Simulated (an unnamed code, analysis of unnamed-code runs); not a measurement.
# Calculated records

### Exciting BV in C (Fd-3m)

The cell holds 63 atoms: 62 C and 1 B. Cell: a = 7.063 Å, b = 7.063 Å, c = 7.063 Å, α = 90.0°, β = 90.0°, γ = 90.0°. It derives from C (space group Fd-3m). Nearest the centre at fractional (0.438, 0.438, 0.562): B16 at 0.84 Å, C12 at 1.96 Å, C42 at 1.96 Å, C27 at 1.96 Å, C38 at 2.03 Å, C23 at 2.03 Å, C60 at 2.03 Å, C34 at 2.59 Å. The cell carries charge −1.

| Property | Result |
| --- | --- |
| method | plane-wave PAW DFT, HSE06; Delta-SCF with one electron moved between two levels, relaxation of all atoms (and 4 further levels or steps) |
| program | unnamed code and analysis of the unnamed code runs 0.2.0 |
| settings of one run | cutoff 420 eV, 1×1×1 k-mesh, smearing width 0.01 eV, transition between two localised levels, KS gap 3.7483 eV, participation (8.52807, 5.02259), PAW set soft 2, cell from the host's, relaxed in a run of its own |
| cost | 19 runs, 22 min in all on 4 threads of Arm Neoverse V1, shared host (the runs of this entry) |
| notes | In doubt: a hybrid run on one k-point (unnamed code), which bears on gaps, levels and energies. The cell carries charge −1 in a uniform background. The run is spin-polarised, with a total moment of 2.00 μB a cell (absolute 2.36). One k-point samples the zone, so gaps and level spacings can miss the band edges. The program’s warnings: moment headroom below auto and structure snapped to symmetry. The transition’s oscillator strength, for one electron, is 0.03. Dipoles at one k-point of a small cell are rough, and the lifetime can be off by several times. What this leaves open: sampling at the zone centre alone can move energies of charged and open-shell states by tenths of an eV or more in cells of this size; the images are only 7.1 Å apart. |
| zero-phonon energy (HSE06) | 2.81 eV |
| vertical absorption | 3.01 eV |
| vertical emission | 2.63 eV |
| Stokes shift | 0.38 eV |
| ΔQ | 0.47 amu½ Å |
| Huang–Rhys factor on the line (ground state) | 2.2 |
| phonon energy of the effective mode | 82 meV |
| radiative lifetime | 56 ns |

BV at charge −1 has its zero-phonon energy at 2.81 eV under HSE06, absorbs at 3.01 eV and emits at 2.63 eV. From the lower to the upper state's minimum the largest moves are about 0.06 Å, by B16, 0.8 Å from the defect's centre.

[Hosts, paths, dates, database ids (printed as entryN), source tags and the programs' standing remarks are cut or masked in the printed files.]
